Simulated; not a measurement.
# 1T-SbSeBr under In2Se2, AB: dipole of the cell against applied field, fitted and tested on a withheld row

System: 1T-SbSeBr under In2Se2, AB, 1 Br, 1 Sb, 3 Se and 2 In in the cell. Cell as run: a = 4.026, b = 4.026, c = 29.704 Å, angles 90.0, 90.0, 120.0°, 7 atoms. From the study “Stack of 1T-SbSeBr under In2Se2, shifted by a third of the diagonal in a perpendicular field”.

Method: plane-wave DFT, PBE-D3(BJ), built-in PAW; response to a field along the normal, atoms held. The program's warnings: xc potential rough in thin density. Semilocal functionals give gaps that are too small, and excitons are not included. The field series itself is without spin-orbit coupling.

Computed values, one withheld:

```csv
applied field (V/Å),dipole of the cell (e·Å)
-0.3,-0.2601
-0.1,-0.0628
0,0.0357
0.1,?
0.5,0.5283
```

Q: What dipole of the cell should the row at applied field = 0.1 V/Å hold? Fit a suitable law to the other rows.

**Law.** In a weak field the induced dipole is proportional to the field, so the points should lie on a straight line whose intercept is the permanent dipole. In symbols, p = c0 + c1 F, with dipole of the cell in e·Å.

**Fit.** Least squares on 4 rows: the means are 0.025 for F and 0.060275 for the value; the sums about the means are Sxx = 0.3475 and Sxy = 0.342432. So c1 = Sxy/Sxx = 0.985417 and c0 = 0.060275 − c1 × 0.025 = 0.03564.

```csv
applied field (V/Å),computed,fit,computed − fit
-0.3,-0.2601,-0.25999,-0.00011
-0.1,-0.0628,-0.06290,0.00010
0,0.0357,0.03564,0.00006
0.5,0.5283,0.52835,-0.00005
```

The slope, 0.985 e Å²/V, is the response of the cell; times 14.40 eV Å it is a polarisability volume α of 14.2 Å³. Over the cell's area of 14.04 Å², 4πα/A = 12.7 Å, which in a slab model is d (1 − 1/ε).

**Prediction.** At applied field = 0.1 V/Å the law predicts 0.13418 e·Å. The computed value is 0.1342 e·Å, within one unit of its last digit of the prediction. The row lies between fitted rows, so this is an interpolation. The miss is of the size of the rounding of the printed values.

Measured cost of this study's runs, whether or not they are used above (PBE-D3(BJ), In2SbSe3Br, 7 atoms, k-mesh 12×12×1, cutoff 420 eV), all on 4 threads of AMD EPYC 7R13 (Zen 3), shared host:

| run | runs | wall time |
| --- | --- | --- |
| SCF, bands and DOS | 2 | 35 to 36 s each |
| SCF and bands | 3 | 23 to 24 s each |

[Logs are printed without paths, hosts, clocks, repeated set-up lines and the standing remarks that a program may print on its own settings, such as how far it seeks lower states.]

[Hosts, paths, dates, database ids (printed as entryN), source tags and the programs' standing remarks are cut or masked in the printed files.]

[Maps of the electrostatic potential energy from the program leave out the sawtooth potential of an applied field or a dipole correction, so their vacuum need not be flat; planar profiles and work functions include it.]
